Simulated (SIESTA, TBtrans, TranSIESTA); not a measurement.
# Green-function transport: 5 Os atoms in a W chain, part 3 of 6

Wanted: T(E) and the current-voltage curve of 5 Os atoms in a W chain. The current runs along the third cell vector; the first and last atoms are layers of the leads.

SIESTA 5.4.2, TranSIESTA 5.4.2 and TBtrans 5.4.2; PBEsol, numerical atomic orbitals (DZP), PseudoDojo norm-conserving files converted to PSML; Green functions with half-infinite leads (the session's first sound run).

So far. Step 2 (One principal layer of the lead): SIESTA lists orbital radii in bohr. The longest on the lead's atoms, 6.66 bohr, is 3.52 Å, so two such orbitals overlap up to 7.04 Å; the nearest atoms of layers two apart are 11.25 Å apart. The projectors of the pseudopotentials let the Hamiltonian reach a little farther than the overlap. Step 3 (The junction at zero bias): The open region is not held to a fixed charge; it ends 0.025 electron over neutrality, which is small.

## Step 4: Transmission at zero bias

This step: PBEsol, numerical atomic orbitals (DZP), PseudoDojo norm-conserving files converted to PSML; open system by non-equilibrium Green functions (TBtrans 5.4.2).

With the Hamiltonian fixed, the transmission follows on an energy grid along the real axis; no further self-consistency is needed.

TBT.fdf reads:

```
TS.Voltage 0 eV
%block TBT.k
  1 0 0 0.0
  0 1 0 0.0
  0 0 1 0.0
%endblock TBT.k
%block TBT.Contour.line
  from -2.0125 eV to 2.0125 eV
  delta 0.025 eV
  method mid-rule
%endblock TBT.Contour.line
TBT.T.Bulk true
TBT.DOS.Gf true
TBT.T.Eig 3
TBT.Elecs.Eta 0.0001 eV
TBT.DOS.A true
TBT.Current.Orb true
%include DEV.fdf
```

On the command line:

```console
$ OMP_NUM_THREADS=1 mpirun -n 4 tbtrans TBT.fdf > main.tbt0.out
```

What it wrote:

```text
[set-up: chosen lines alone; mixer, timer, moment and ruler lines and repeats of a warning are left out throughout]
                           *  WELCOME TO TBtrans  *
reinit: Reading from file TBT.fdf
reinit: System Label: DEV
tbt: Number of transport k-points = 1
tbt: Electronic temperature (reference)             =  300.0000 K
tbt: No applied bias
tbt:           >> Electrodes <<
tbt: >> Left
tbt:   Chemical shift                               =    0.000000 eV
tbt:   Electronic temperature                       =  300.000000 K
tbt:   Electrode self-energy imaginary Eta          =  0.1000E-03 eV
tbt: >> Right
tbt:   Chemical shift                               =    0.000000 eV
tbt:   Electronic temperature                       =  300.000000 K
tbt:   Electrode self-energy imaginary Eta          =  0.1000E-03 eV
ts:              >> TBtrans contour <<
 Left principal cell is perfect!
 Right principal cell is perfect!
Region (9): [A]-device
  [ 5 -- 13 ]
  [ 1 -- 4 ]
  [ 5 -- 7 ]
  [ 14 -- 17 ]
  [ 11 -- 13 ]
Region (3): [TRI] device region
tbt: [memory] sum of electrode and sparse: 1.640 MB
tbt: Estimated file size of DEV.TBT.nc: 9.972 MB
[...]
Currents (ensure entire Fermi function window):
Left -> Right, V [V] / I [A]:  0.00000     V /  0.00000     A
Left -> Right, V [V] / P [W]:  0.00000     V /  0.00000     W
```

Run time: 3.4 s. Hardware: 4 MPI ranks of Arm Neoverse V1, shared host; peak memory 0.19 GiB.

This step gave:

* transmission at the Fermi level: 5.373
* open channels of the lead: 5.998
* conductance: 5.401 G₀
* thermopower: 1.141 μV/K

One spin. The transmission by energy, zero at the Fermi level:

| energy (eV) | transmission |
| --- | --- |
| -2.000 | 3.76 |
| -1.900 | 3.78 |
| -1.800 | 3.80 |
| -1.700 | 3.81 |
| -1.600 | 3.82 |
| -1.500 | 3.84 |
| -1.400 | 3.86 |
| -1.300 | 3.88 |
| -1.200 | 3.90 |
| -1.100 | 3.92 |
| -1.000 | 3.94 |
| -0.900 | 3.95 |
| -0.800 | 3.96 |
| -0.700 | 4.40 |
| -0.600 | 4.68 |
| -0.500 | 4.91 |
| -0.400 | 5.34 |
| -0.300 | 5.78 |
| -0.250 | 5.87 |
| -0.200 | 5.83 |
| -0.100 | 5.58 |
| 0.000 | 5.37 |
| 0.100 | 5.42 |
| 0.200 | 5.69 |
| 0.300 | 4.75 |
| 0.400 | 3.92 |
| 0.500 | 3.80 |
| 0.600 | 3.82 |
| 0.700 | 3.85 |
| 0.800 | 3.82 |
| 0.900 | 3.68 |
| 1.000 | 3.49 |
| 1.100 | 3.33 |
| 1.200 | 3.20 |
| 1.300 | 3.08 |
| 1.400 | 2.95 |
| 1.500 | 2.79 |
| 1.600 | 2.61 |
| 1.700 | 2.40 |
| 1.800 | 2.18 |
| 1.900 | 1.95 |
| 2.000 | 1.72 |

Mulliken DOS an atom, one spin over height of the atomic layer and energy from the Fermi level.

Ten even steps from '_' (0.22 states/eV) to '@' (2.20 states/eV), each cell a mean:
```
::..__________..::
##--__________--##
@@==..______..==@@
##++..______..++##
==++..........++==
::++::......::++::
..++::::::::::++..
__++::::::::::++__
::====------====::
==::++@@@@@@++::==
------******------
==--==**--**==--==
====--##::##--====
**----++::++----**
--::==::==::==::--
______..__..______
______..__..______
..................
..................
..................
..................
..................
```
Columns: height of the atomic layer (Å) from 10.1 to 28.2; rows upwards: energy from the Fermi level (eV) from -2 to 2.

One spin. Table of open channels of the lead by energy, zero at the Fermi level:

| energy (eV) | open channels of the lead |
| --- | --- |
| -2.000 | 4.00 |
| -1.900 | 4.00 |
| -1.800 | 4.00 |
| -1.700 | 4.00 |
| -1.600 | 4.00 |
| -1.500 | 4.00 |
| -1.400 | 4.00 |
| -1.300 | 4.00 |
| -1.200 | 4.00 |
| -1.100 | 4.00 |
| -1.000 | 4.00 |
| -0.900 | 4.00 |
| -0.800 | 4.00 |
| -0.700 | 5.99 |
| -0.600 | 6.00 |
| -0.500 | 6.00 |
| -0.400 | 6.00 |
| -0.300 | 6.00 |
| -0.200 | 6.00 |
| -0.100 | 6.00 |
| 0.000 | 6.00 |
| 0.100 | 6.00 |
| 0.200 | 6.00 |
| 0.300 | 6.00 |
| 0.400 | 6.00 |
| 0.500 | 6.00 |
| 0.600 | 6.00 |
| 0.700 | 6.00 |
| 0.800 | 6.00 |
| 0.900 | 6.00 |
| 1.000 | 6.00 |
| 1.100 | 6.00 |
| 1.200 | 6.00 |
| 1.300 | 6.00 |
| 1.400 | 6.00 |
| 1.500 | 6.00 |
| 1.600 | 6.00 |
| 1.700 | 6.00 |
| 1.800 | 5.99 |
| 1.900 | 4.00 |
| 2.000 | 4.00 |

One spin; device region. Density of states, device against energy, zero at the Fermi level; read off at these points:

energy (eV), density of states, device (states/eV) and a bar from the least value:
```
    -2.00        5.1 ####
    -1.80        4.7 ###
    -1.60        4.3 ##
    -1.40        4.1 #
    -1.20        4.5 ##
    -1.00        3.9 
    -0.80        3.8 
    -0.60        8.2 #############
    -0.40       10.5 #####################
    -0.32       11.0 ######################
    -0.20       10.4 ####################
     0.00        9.8 ##################
     0.20       12.4 ##########################
     0.25       13.7 ##############################
     0.40        9.4 #################
     0.60        7.0 ##########
     0.80        6.9 #########
     1.00        7.1 ##########
     1.20        7.5 ###########
     1.40        8.1 #############
     1.55        8.3 ##############
     1.60        8.3 ##############
     1.80        6.0 #######
     2.00        3.8
```

Eigenchannel transmission against energy, zero at the Fermi level:

| energy (eV) | channel 1 | channel 2 | channel 3 |
| --- | --- | --- | --- |
| -2.000 | 0.979 | 0.967 | 0.905 |
| -1.900 | 0.993 | 0.967 | 0.912 |
| -1.800 | 0.998 | 0.960 | 0.921 |
| -1.700 | 1.000 | 0.949 | 0.932 |
| -1.600 | 1.000 | 0.944 | 0.944 |
| -1.500 | 1.000 | 0.957 | 0.957 |
| -1.400 | 1.000 | 0.968 | 0.968 |
| -1.300 | 1.000 | 0.979 | 0.979 |
| -1.200 | 1.000 | 0.988 | 0.988 |
| -1.100 | 1.000 | 0.995 | 0.995 |
| -1.000 | 0.999 | 0.999 | 0.999 |
| -0.900 | 1.000 | 1.000 | 0.999 |
| -0.800 | 0.999 | 0.998 | 0.998 |
| -0.700 | 0.999 | 0.993 | 0.993 |
| -0.600 | 0.999 | 0.987 | 0.985 |
| -0.500 | 0.999 | 0.996 | 0.975 |
| -0.400 | 1.000 | 0.998 | 0.963 |
| -0.300 | 0.999 | 0.995 | 0.951 |
| -0.200 | 0.999 | 0.989 | 0.989 |
| -0.100 | 0.999 | 0.959 | 0.926 |
| 0.000 | 0.999 | 0.933 | 0.916 |
| 0.100 | 0.999 | 0.908 | 0.908 |
| 0.200 | 0.999 | 0.999 | 0.999 |
| 0.300 | 0.999 | 0.902 | 0.902 |
| 0.400 | 0.999 | 0.905 | 0.905 |
| 0.500 | 0.999 | 0.926 | 0.912 |
| 0.600 | 0.997 | 0.964 | 0.923 |
| 0.700 | 0.989 | 0.981 | 0.938 |
| 0.800 | 0.997 | 0.956 | 0.956 |
| 0.900 | 0.998 | 0.974 | 0.974 |
| 1.000 | 0.999 | 0.990 | 0.990 |
| 1.100 | 0.999 | 0.999 | 0.999 |
| 1.200 | 1.000 | 0.996 | 0.996 |
| 1.300 | 1.000 | 0.976 | 0.976 |
| 1.400 | 1.000 | 0.933 | 0.933 |
| 1.500 | 1.000 | 0.869 | 0.869 |
| 1.600 | 1.000 | 0.786 | 0.786 |
| 1.700 | 1.000 | 0.688 | 0.688 |
| 1.800 | 1.000 | 0.582 | 0.582 |
| 1.900 | 1.000 | 0.472 | 0.472 |
| 2.000 | 1.000 | 0.355 | 0.355 |

The conductance is 5.40 G0. The largest eigenchannels at the Fermi level pass 1.00, 0.93 and 0.92; of T(E_F) = 5.37, 2.5 runs in channels that were not listed. By hand: With G0 = 2e²/h = 77.48 µS, G = 5.40 × 77.48 µS = 418 µS, a resistance of 2.39 kΩ. Mott's formula S = −(π²k²T/3e) d ln T/dE has the factor 7.33 µV/K × eV at 300 K; T(−0.05 eV) = 5.454 and T(+0.05 eV) = 5.355 give a slope of -0.182 per eV and S ≈ 1.33 µV/K, against 1.14 from the full integral.

(Part 3 of 6 ends here.)

[Logs are printed without paths, hosts, clocks, repeated set-up lines and the standing remarks that a program may print on its own settings, such as how far it seeks lower states.]

[Hosts, paths, dates, database ids (printed as entryN), source tags and the programs' standing remarks are cut or masked in the printed files.]

[The hand estimate by Mott's formula is printed only where it lies within 25 % of the full integral.]
